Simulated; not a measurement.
# Twisted Ti3C2O2 MXene bilayer, 38.21° (98 atoms): cost and accuracy of settings, part 2 of 3

Aim: see how far forces and energy of twisted Ti3C2O2 MXene bilayer, 38.21° (98 atoms) move when the settings change, and what each change costs. A setting counts as converged where the r.m.s. difference of forces stays under 1 % of the r.m.s. force.

Kohn-Sham DFT, PBE+D4, PAW (set soft_2), plane waves.

The cell: 42 Ti, 28 C and 28 O. The main run has no spin polarisation.

So far. Step 3 (Accuracy high): Forces differ from the reference by 0.002 meV/Å r.m.s., 9.0e-4 % of their size. Step 4 (Functional RPBE+D4): Forces differ from the reference by 22 meV/Å r.m.s., 8.9 % of their size.

## (5) Cutoff 200 eV

A lower cutoff means fewer plane waves; the question is what that does to the forces. It goes from 420 to 200 eV.

This step: Kohn-Sham DFT, PBE+D4, PAW (set soft_2), plane waves.

input.yaml

```yaml
crystal:
  lattice:
    - [8.0431, 0.0, 0.0]
    - [-4.02155, 6.96553, 0.0]
    - [0.0, 0.0, 30.52]
  atoms:
    [... the 98 atom lines of step 2 ...]
kpoints:
  mp_grid: { grid: [2, 2, 1] }
hamiltonian:
  xc: pbe
  dispersion: d4
scf:
  occupations: { method: fermi_dirac, width: 0.05 }
output:
  forces: true
  populations: true
  dos:
    method: { smearing: { sigma: 0.08 } }
    de: 0.1
    projected:
      site_lists:
        C: [C]
        O: [O]
        Ti: [Ti]
        layer_1: [0, 1, 2, 3, 4, 5, 6, 7, 8, 9, 10, 11, 12, 13, 14, 15, 16, 17, 18, 19, 20, 21, 22, 23, 24, 25, 26, 27, 28, 29, 30, 31, 32, 33, 34, 35, 36, 37, 38, 39, 40, 41, 42, 43, 44, 45, 46, 47, 48]
        layer_2: [49, 50, 51, 52, 53, 54, 55, 56, 57, 58, 59, 60, 61, 62, 63, 64, 65, 66, 67, 68, 69, 70, 71, 72, 73, 74, 75, 76, 77, 78, 79, 80, 81, 82, 83, 84, 85, 86, 87, 88, 89, 90, 91, 92, 93, 94, 95, 96, 97]
  eigenvalues: true
basis:
  ecutwfc: "200 eV"
```

Command:

```sh
$ dft run input.yaml --threads 4 --pin off --max-ram 8192MiB --backend cpu --events-out ev --progress --plain --runs-dir out
```

Numbers of over 12 decimals in the logs are rounded to 6 here.

The log of the run:

```text
Warning: basis.ecutwfc = 200 eV is below the records' recommended 420 eV, and the density's cutoff is lower with it unless basis.ecutrho_ratio is high enough to keep the records' density cutoff: compare with a run at a higher cutoff
[...]
Crystal: 98 atoms, lattice volume = 1709.866 Å³
Basis set: ecut = 200 eV, 11039 PW (Γ), exchange–correlation on 80×80×288 points (8 copies of the dense FFT grid, shifted against one another)
Bands: 490, of which v1, the nominal top of the filled ones, is band 392 counted from 1 (391 counted from 0)
Symmetry: 1 space group operations
[...]
k-points: 4
[...]
SCF iter   1: F=—  HF=-127629.824224 eV  |F-HF|=—  |Δ(HF+E_count)|=         —  Δρ=9.16e-2  dr2=6.39e1  ethr=1.77e-3  ⟨swp⟩=6.0  Hψ=7924  notcnv=0  defer=216
[...]
SCF iter  13: F=-127600.482559 eV  HF=-127600.482559 eV  |F-HF|=2.36e-9  |Δ(HF+E_count)|=   9.21e-8  Δρ=6.67e-7  dr2=1.14e-8  ethr=1.28e-11  ⟨swp⟩=4.0  Hψ=5617  notcnv=0
SCF 1 converged in 13 iterations: F = -127600.482559 eV  dr2 = 1.14e-8
[...]
SCF converged after 13 iterations
Free energy (F): -127600.482559 eV
[...]
Internal energy: -127600.387281 eV  (E = F + TS)
E sigma→0 (E₀):  -127600.434920 eV
Entropy (-TS):   -0.095278 eV (-0.972 meV/atom)
Fermi energy:    5.233691 eV
[...]
--- Forces (eV/Å), atoms counted from 1 ---
  atom   1  Ti    -0.05863665    -0.10547845    -0.22022963
  atom   2  C      0.02480707     0.17125598    -0.44396513
  atom   3  C     -0.18033513     0.17901632     0.94634125
  atom   4  Ti    -0.01540078    -0.33666265    -0.85589240
  atom   5  Ti    -0.02138323     0.13338278     1.03329713
  atom   6  O      0.31402915     0.09798782     0.64612525
  atom   7  O      0.03479025    -0.00133852    -0.77559127
  atom   8  Ti     0.07990281     0.14862422    -0.63513572
  atom   9  C      0.00131608    -0.13419671    -0.48688279
  atom  10  C     -0.03993643    -0.17249848     1.06714179
  atom  11  Ti    -0.12012469    -0.28140325    -1.12040284
  atom  12  Ti     0.31940612     0.32776152     1.40885592
  atom  13  O      0.49750696    -0.13246713     0.89075632
  atom  14  O     -0.14737882    -0.64762313    -1.12718058
[...]
atom  97  O     -0.02889000     0.03150509     0.88668223
  atom  98  O      0.17669974     0.30209075    -0.97059072
  max |Σ_I F_I| component: 5.44e-5 eV/Å
--- Band table (eV) ---
[...]
--- Löwdin populations: 98 sites ---
  site symbol       q [e]
     0     Ti     11.2090
     1      C      4.7992
     2      C      4.7986
[...]
97      O      6.6036
  spilling = 0.002754 (of n_electrons = 784.000000)
```

Elapsed: 37 s, on 4 threads of Intel Xeon 6975P-C (Granite Rapids), shared host; peak memory 5.5 GiB.

The program notes that the cutoff lies under the one recommended for these potentials.

Forces differ from the reference by 457 meV/Å r.m.s., 183 % of their size, far over a tolerance of 1 %; the energy by +4255 meV/atom. The setting is coarser than the default on purpose.

## (6) Isolated slab (cell lengthened by the program)

Periodic images along the normal couple through the vacuum; this run cuts them off.

input.yaml: that of step 5 with these lines changed.

```diff
@@ -7,2 +7,3 @@
     [... the 98 atom lines of step 2 ...]
+  periodic: [true, true, false]
 kpoints:
@@ -28,3 +29,4 @@
   eigenvalues: true
-basis:
-  ecutwfc: "200 eV"
+  write_density: true
+  write_potential: true
+  volumetric_format: npy
```

The log of the run:

```text
Warning: crystal.periodic: the lattice vector that does not repeat stood 0.000° off the slab's normal, 30.520 Å along it as the deck builds it. The run solves the slab on a vector along the normal, 56.918 Å long, with every atom where it was (on the deck's vector they left 13.96 Å outside them, and the widest stretch free of ions among them is 2.70 Å). [...]
crystal.periodic: the lattice vector that does not repeat stood 0.000° off the slab's normal, 30.520 Å along it as the deck builds it. The run solves the slab on a vector along the normal, 56.918 Å long, with every atom where it was (on the deck's vector they left 13.96 Å outside them, [...]
[...]
Crystal: 98 atoms, lattice volume = 3188.792 Å³
Basis set: ecut = 420 eV, 62513 PW (Γ), exchange–correlation on 108×108×768 points (8 copies of the dense FFT grid, shifted against one another)
Bands: 490, of which v1, the nominal top of the filled ones, is band 392 counted from 1 (391 counted from 0)
Symmetry: 1 space group operations
[...]
k-points: 4
[...]
SCF iter   1: F=—  HF=-128017.756578 eV  |F-HF|=—  |Δ(HF+E_count)|=         —  Δρ=4.74e-3  dr2=3.26e0  ethr=1.77e-3  ⟨swp⟩=10.2  Hψ=17589  notcnv=0  defer=121
[...]
SCF iter   9: F=—  HF=-128017.488934 eV  |F-HF|=—  |Δ(HF+E_count)|=   3.14e-6  Δρ=2.61e-6  dr2=1.73e-7  ethr=3.94e-10  ⟨swp⟩=3.0  Hψ=4696  notcnv=0  defer=259
SCF iter  10: F=-128017.488935 eV  HF=-128017.488935 eV  |F-HF|=3.34e-7  |Δ(HF+E_count)|=   1.04e-6  Δρ=1.23e-6  dr2=6.19e-8  ethr=1.28e-11  ⟨swp⟩=63.5  Hψ=32616  notcnv=0
SCF 1 converged in 10 iterations: F = -128017.488935 eV  dr2 = 6.19e-8
[...]
SCF converged after 10 iterations
the last check of whether an eigenvalue changes by more than its tolerance under the output density was not made (no_room)
Free energy (F): -128017.488935 eV
[...]
Internal energy: -128017.385048 eV  (E = F + TS)
E sigma→0 (E₀):  -128017.436992 eV
Entropy (-TS):   -0.103887 eV (-1.060 meV/atom)
Fermi energy:    -6.012916 eV
[...]
Σ components = -128017.488935   (vs F -128017.488935, Δ=0.00e0)
--- Forces (eV/Å), atoms counted from 1 ---
  atom   1  Ti    -0.02034660    -0.08832744    -0.14873196
  atom   2  C      0.03052140     0.17258735    -0.33735392
  atom   3  C     -0.17053706     0.15164194     0.79150906
  atom   4  Ti     0.04086986    -0.19327939     0.26643066
[...]
atom  98  O      0.09932648    -0.00936264    -0.15407763
  max |Σ_I F_I| component: 2.64e-5 eV/Å
--- Band table (eV) ---
[...]
--- Löwdin populations: 98 sites ---
  site symbol       q [e]
     0     Ti     11.1419
     1      C      4.8504
     2      C      4.8493
[...]
97      O      6.6023
  spilling = 0.003375 (of n_electrons = 784.000000)
```

It took 3.5 min on 4 threads; peak memory 7.4 GiB.

The program notes that it cut back its work space to fit the memory limit and it set the height of the cell itself.

Forces differ from the reference by 0.066 meV/Å r.m.s., 0.027 % of their size; the energy by +0.21 meV/atom. It took 2.2 times the reference's time (shared host, so rough).

Read from the output:

```yaml
free_energy: -128017.4889 eV
free_energy_per_atom: -1306.3009 eV/atom
scf_cycles: 10
r_m_s_force_component: 0.25 eV/Å
longest_force: 0.9186 eV/Å
fermi_energy: -6.013 eV
levels_partly_filled_by_over_2_per_cent: 7
potential_4p5_a_over_the_upper_face: 6.015 eV
potential_4p5_a_under_the_lower_face: 6.01 eV
spilling_of_the_projection: 0.003375
```

Length of the force by element:

| element | coordination | atoms | mean length of the force (eV/Å) | spread | least | most |
| --- | --- | --- | --- | --- | --- | --- |
| C | all | 28 | 0.623 | 0.171 | 0.192 | 0.919 |
| O | all | 28 | 0.235 | 0.0837 | 0.126 | 0.448 |
| Ti | all | 42 | 0.323 | 0.116 | 0.130 | 0.574 |

Löwdin charges by element (they lack the spilled electrons, 0.027 e an atom on average):

| element | coordination | atoms | mean charge (e) | spread | least | most |
| --- | --- | --- | --- | --- | --- | --- |
| C | all | 28 | -0.849 | 0.0016 | -0.852 | -0.846 |
| O | all | 28 | -0.605 | 0.0044 | -0.614 | -0.598 |
| Ti | all | 42 | 1.03 | 0.122 | 0.857 | 1.13 |

By region:

| region | atoms | mean length of the force (eV/Å) |
| --- | --- | --- |
| layer 1 | 49 | 0.389 |
| layer 2 | 49 | 0.378 |

Density of states as counts of states in windows of 1 eV (from the Fermi level), total and the larger projections:

| from (eV) | to (eV) | total | layer 1 | layer 2 | Ti d | O p | C p | C s |
| --- | --- | --- | --- | --- | --- | --- | --- | --- |
| -14 | -12 | 0.0 | 0.0 | 0.0 | 0.0 | 0.0 | 0.0 | 0.0 |
| -12 | -11 | 7.0 | 3.5 | 3.5 | 0.2 | 0.0 | 0.1 | 3.1 |
| -11 | -10 | 22.2 | 11.1 | 11.1 | 3.2 | 0.3 | 0.5 | 13.6 |
| -10 | -9 | 26.8 | 13.3 | 13.3 | 5.9 | 0.2 | 0.2 | 18.5 |
| -9 | -7 | 0.0 | 0.0 | 0.0 | 0.0 | 0.0 | 0.0 | 0.0 |
| -7 | -6 | 3.1 | 1.5 | 1.5 | 0.8 | 1.0 | 0.7 | 0.0 |
| -6 | -5 | 53.6 | 27.0 | 26.3 | 13.1 | 29.6 | 6.2 | 0.5 |
| -5 | -4 | 108.8 | 53.9 | 54.3 | 25.0 | 63.2 | 14.8 | 1.1 |
| -4 | -3 | 48.0 | 23.6 | 23.9 | 14.2 | 15.5 | 15.6 | 0.5 |
| -3 | -2 | 69.6 | 34.5 | 34.7 | 24.9 | 13.4 | 28.8 | 0.5 |
| -2 | -1 | 41.3 | 20.6 | 20.3 | 13.6 | 6.8 | 19.5 | 0.3 |
| -1 | 0 | 12.4 | 6.1 | 6.2 | 4.4 | 2.8 | 4.8 | 0.0 |
| 0 | 1 | 22.2 | 11.0 | 11.0 | 16.1 | 2.6 | 3.1 | 0.1 |
| 1 | 2 | 61.4 | 30.5 | 30.4 | 52.8 | 3.9 | 3.3 | 0.4 |

The curve was stored every 0.10 eV, coarse against its broadening of 0.08 eV, so these counts are rough.

Between -26 and -14 eV lie 56 more states.

The stored curve holds about 449 of the 784 electrons; the rest, give or take the few that broadening carries across the Fermi level, lie in deeper levels below its range.

The levels nearest the highest filled one (over half full), pooled over k-points and spins:

| level less the highest filled one (eV) | occupation |
| --- | --- |
| -0.0658 | 1.61 |
| -0.045 | 1.47 |
| -0.044 | 1.46 |
| -0.043 | 1.45 |
| -0.0288 | 1.33 |
| 0 | 1.06 |
| 0.355 | 0.002 |
| 0.374 | 0.001 |
| 0.381 | 0.001 |
| 0.401 | 0.001 |
| 0.412 | 0.001 |
| 0.421 | 0 |

Planar average of the electrostatic potential energy along the normal, with the Fermi level as zero, after a running mean with a triangular window 4 Å wide at its base:

| height (Å) | potential energy (eV) |
| --- | --- |
| 0.0 | 6.01 |
| 1.6 | 6.01 |
| 3.3 | 6.01 |
| 4.9 | 5.58 |
| 6.5 | -1.80 |
| 8.2 | -9.04 |
| 9.8 | -8.52 |
| 11.4 | -8.64 |
| 13.0 | -8.74 |
| 14.5 | -1.30 |
| 16.2 | -2.21 |
| 17.8 | -9.08 |
| 19.4 | -8.59 |
| 21.0 | -8.60 |
| 22.7 | -8.65 |
| 24.3 | 0.32 |
| 25.9 | 5.87 |
| 27.6 | 6.01 |
| 29.2 | 6.02 |
| 30.8 | 6.02 |
| 32.5 | 6.02 |
| 34.1 | 6.02 |
| 35.7 | 6.02 |
| 37.4 | 6.02 |
| 39.0 | 6.02 |
| 40.6 | 6.02 |
| 42.2 | 6.02 |
| 43.7 | 6.01 |
| 45.4 | 6.01 |
| 47.0 | 6.01 |
| 48.6 | 6.01 |
| 50.2 | 6.01 |
| 51.9 | 6.01 |
| 53.5 | 6.01 |
| 55.1 | 6.01 |
| 56.8 | 6.01 |

## (7) Γ point alone

Γ alone is the cheapest sampling; it is sound only if the cell is large enough.

input.yaml: that of step 6 with these lines changed.

```diff
@@ -7,5 +7,4 @@
     [... the 98 atom lines of step 2 ...]
-  periodic: [true, true, false]
 kpoints:
-  mp_grid: { grid: [2, 2, 1] }
+  mp_grid: { grid: [1, 1, 1] }
 hamiltonian:
@@ -29,4 +28 @@
   eigenvalues: true
-  write_density: true
-  write_potential: true
-  volumetric_format: npy
```

The log of the run:

```text
[...]
Crystal: 98 atoms, lattice volume = 1709.866 Å³
Basis set: ecut = 420 eV, 33491 PW (Γ), exchange–correlation on 108×108×432 points (8 copies of the dense FFT grid, shifted against one another)
Bands: 490, of which v1, the nominal top of the filled ones, is band 392 counted from 1 (391 counted from 0)
Symmetry: 1 space group operations
[...]
k-points: 1
[...]
SCF iter   1: F=—  HF=-128014.945708 eV  |F-HF|=—  |Δ(HF+E_count)|=         —  Δρ=8.53e-3  dr2=4.67e0  ethr=1.77e-3  ⟨swp⟩=6.0  Hψ=2032  notcnv=0
[...]
SCF iter  11: F=-128014.481796 eV  HF=-128014.481796 eV  |F-HF|=2.35e-8  |Δ(HF+E_count)|=   1.69e-7  Δρ=1.00e-6  dr2=5.81e-8  ethr=1.28e-11  ⟨swp⟩=13.0  Hψ=1862  notcnv=0
SCF 1 converged in 11 iterations: F = -128014.481796 eV  dr2 = 5.81e-8
[...]
SCF converged after 11 iterations
Free energy (F): -128014.481796 eV
[...]
Internal energy: -128013.957010 eV  (E = F + TS)
E sigma→0 (E₀):  -128014.219403 eV
Entropy (-TS):   -0.524785 eV (-5.355 meV/atom)
Fermi energy:    5.769439 eV
[...]
--- Forces (eV/Å), atoms counted from 1 ---
  atom   1  Ti    -0.27724655    -0.11454342    -0.16467998
  atom   2  C      0.15604319     0.16237106    -0.27144188
  atom   3  C      0.13360813     0.27493814     0.62111099
  atom   4  Ti    -0.13976020    -0.24752737     0.03028201
  atom   5  Ti    -0.24547357    -0.21000890     0.07344350
  atom   6  O      0.20137639     0.05459886     0.13703778
  atom   7  O      0.12299243     0.19028900    -0.29676860
  atom   8  Ti    -0.13645613    -0.01044060    -0.31342530
  atom   9  C      0.25460202    -0.07740199    -0.35583053
  atom  10  C      0.23189315    -0.12269533     0.77333172
  atom  11  Ti    -0.11315448     0.03868671    -0.06901363
  atom  12  Ti    -0.14395150    -0.06398310     0.18783445
  atom  13  O      0.26240516    -0.08563553     0.23881546
  atom  14  O      0.04236530    -0.17808229    -0.53760415
[...]
atom  97  O      0.09417210    -0.16681868     0.35314080
  atom  98  O      0.17033588    -0.13198822    -0.38389023
  max |Σ_I F_I| component: 1.55e-4 eV/Å
--- Band table (eV) ---
[...]
--- Löwdin populations: 98 sites ---
  site symbol       q [e]
     0     Ti     11.1360
     1      C      4.8543
     2      C      4.8549
[...]
97      O      6.6077
  spilling = 0.003432 (of n_electrons = 784.000000)
```

The job ended after 18 s (4 threads; peak memory 2.6 GiB; 65 s of CPU time).

Forces differ from the reference by 162 meV/Å r.m.s., 65 % of their size, far over a tolerance of 1 %; the energy by +31 meV/atom. The setting is coarser than the default on purpose.

## (8) Cost against change

Differences are against the plane-wave reference (Kohn-Sham DFT, PBE+D4, PAW (set soft_2), plane waves), whose r.m.s. force component is 0.250 eV/Å. Energies are set beside the reference only for runs with its functional, potentials and electron count. Times are for 4 threads of Intel Xeon 6975P-C (Granite Rapids), shared host. The reference's time includes grids, which some other runs skip.

| run | Δ force, r.m.s. (meV/Å) | share of r.m.s. force (%) | Δ energy (meV/atom) | cycles | time | host memory (GiB) |
| --- | --- | --- | --- | --- | --- | --- |
| reference | - | - | - | 10 | 96 s | 5.6 |
| accuracy high | 0.002 | 9.0e-4 | 0 | 10 | 90 s | 5.7 |
| functional RPBE+D4 | 22.1 | 8.86 | - | 10 | 88 s | 5.6 |
| cutoff 200 eV | 457 | 183 | 4255 | 13 | 37 s | 5.5 |
| isolated slab (cell lengthened by the program) | 0.066 | 0.0266 | 0.211 | 10 | 3.5 min | 7.4 |
| Γ point alone | 162 | 64.8 | 30.9 | 11 | 18 s | 2.6 |

## (9) The reference in detail

The comparisons rest on this run, so its electronic structure is set out here.

Length of the force by element:

| element | coordination | atoms | mean length of the force (eV/Å) | spread | least | most |
| --- | --- | --- | --- | --- | --- | --- |
| C | all | 28 | 0.623 | 0.171 | 0.192 | 0.919 |
| O | all | 28 | 0.235 | 0.0837 | 0.126 | 0.448 |
| Ti | all | 42 | 0.323 | 0.116 | 0.13 | 0.574 |

Löwdin charges by element (they lack the spilled electrons, 0.027 e an atom on average):

| element | coordination | atoms | mean charge (e) | spread | least | most |
| --- | --- | --- | --- | --- | --- | --- |
| C | all | 28 | -0.849 | 0.0016 | -0.852 | -0.846 |
| O | all | 28 | -0.605 | 0.0044 | -0.614 | -0.598 |
| Ti | all | 42 | 1.03 | 0.122 | 0.857 | 1.13 |

By region:

| region | atoms | mean length of the force (eV/Å) |
| --- | --- | --- |
| layer 1 | 49 | 0.389 |
| layer 2 | 49 | 0.378 |

Density of states as counts of states in windows of 1 eV (from the Fermi level), total and the larger projections:

(Unchanged from step 6.)

The curve was stored every 0.100 eV, coarse against its broadening of 0.08 eV, so these counts are rough.

Between -26 and -14 eV lie 56 more states.

The stored curve holds about 449 of the 784 electrons; the rest, give or take the few that broadening carries across the Fermi level, lie in deeper levels below its range.

The levels nearest the highest filled one (over half full), pooled over k-points and spins:

| level less the highest filled one (eV) | occupation |
| --- | --- |
| -0.0658 | 1.61 |
| -0.0451 | 1.47 |
| -0.0441 | 1.46 |
| -0.043 | 1.45 |
| -0.0288 | 1.33 |
| 0 | 1.06 |
| 0.355 | 0.002 |
| 0.374 | 0.001 |
| 0.381 | 0.001 |
| 0.401 | 0.001 |
| 0.412 | 0.001 |
| 0.421 | 0 |

Planar average of the electrostatic potential energy along the normal, with the Fermi level as zero, after a running mean with a triangular window 4 Å wide at its base:

| height (Å) | potential energy (eV) |
| --- | --- |
| 0.0 | 6.01 |
| 0.8 | 6.01 |
| 1.7 | 6.01 |
| 2.5 | 6.01 |
| 3.5 | 6.01 |
| 4.4 | 5.94 |
| 5.2 | 4.84 |
| 6.1 | 1.13 |
| 6.9 | -4.51 |
| 7.8 | -8.39 |
| 8.6 | -9.01 |
| 9.6 | -8.54 |
| 10.5 | -8.68 |
| 11.3 | -8.62 |
| 12.2 | -9.05 |
| 13.0 | -8.73 |
| 13.8 | -5.43 |
| 14.7 | -0.56 |
| 15.7 | 0.00 |
| 16.5 | -4.54 |
| 17.4 | -8.38 |
| 18.2 | -9.06 |
| 19.1 | -8.67 |
| 19.9 | -8.70 |
| 20.8 | -8.56 |
| 21.8 | -8.98 |
| 22.6 | -8.68 |
| 23.5 | -5.39 |
| 24.3 | 0.23 |
| 25.2 | 4.41 |
| 26.0 | 5.88 |
| 26.8 | 6.01 |
| 27.8 | 6.01 |
| 28.7 | 6.01 |
| 29.5 | 6.01 |
| 30.4 | 6.01 |

Electrostatic potential energy in the ca plane at fractional y = 0.000, with atoms of Ti and O within 0.2 Å of it. With pseudopotentials it is smooth inside the atoms' cores, unlike the true potential.

Ten even steps from '0' (-34 eV) to '9' (11 eV), each cell a mean:
```
99999940048898720004789881006999500388987300
99999985577788852236888887469999865788888631
99999998643478887677678888899999998888877776
99999997410158888885126888999999999888622688
99999987300047898883006888999999999888500488
99999997410158888885237888999999999888622688
99999998743578887778778778899999998878877777
99999998877888877678887556789999987655788876
99999999888876677778885224789999986323688877
99999999888876678888875223789999986312688888
99999998765677888888876445789999987534788888
99999998632478888887677777899999998777777888
99999998521368887777668888999999998888866777
99999998643478887677778888899999998888877776
99999998876788887678887667899999988666788876
99999999888874578788875213689999986312588887
99999999988840068888873001589999974000378888
99999999988840168889873001589999974000378988
99999999888874577788875213689999985212588887
99999998788888864357887656789999976656788754
99999961168898731015888884138999721588887410
99999920038998620003789871005999300288987200
```
Columns run along c (16.0 Å, from fractional 0.14 to 0.67 of the cell; values clipped at the 3rd and 97th percentile), rows up along a (8.0 Å). Atoms in or near the plane, at fractional coordinates: Ti at (0.34, 0.00), O at (0.46, 0.00), O at (0.23, 0.00), Ti at (0.66, 0.00), O at (0.54, 0.00).

[end of part 2 of 3]

[Logs are printed without paths, hosts, clocks, repeated set-up lines and the standing remarks that a program may print on its own settings, such as how far it seeks lower states.]

[Hosts, paths, dates, database ids (printed as entryN), source tags and the programs' standing remarks are cut or masked in the printed files.]
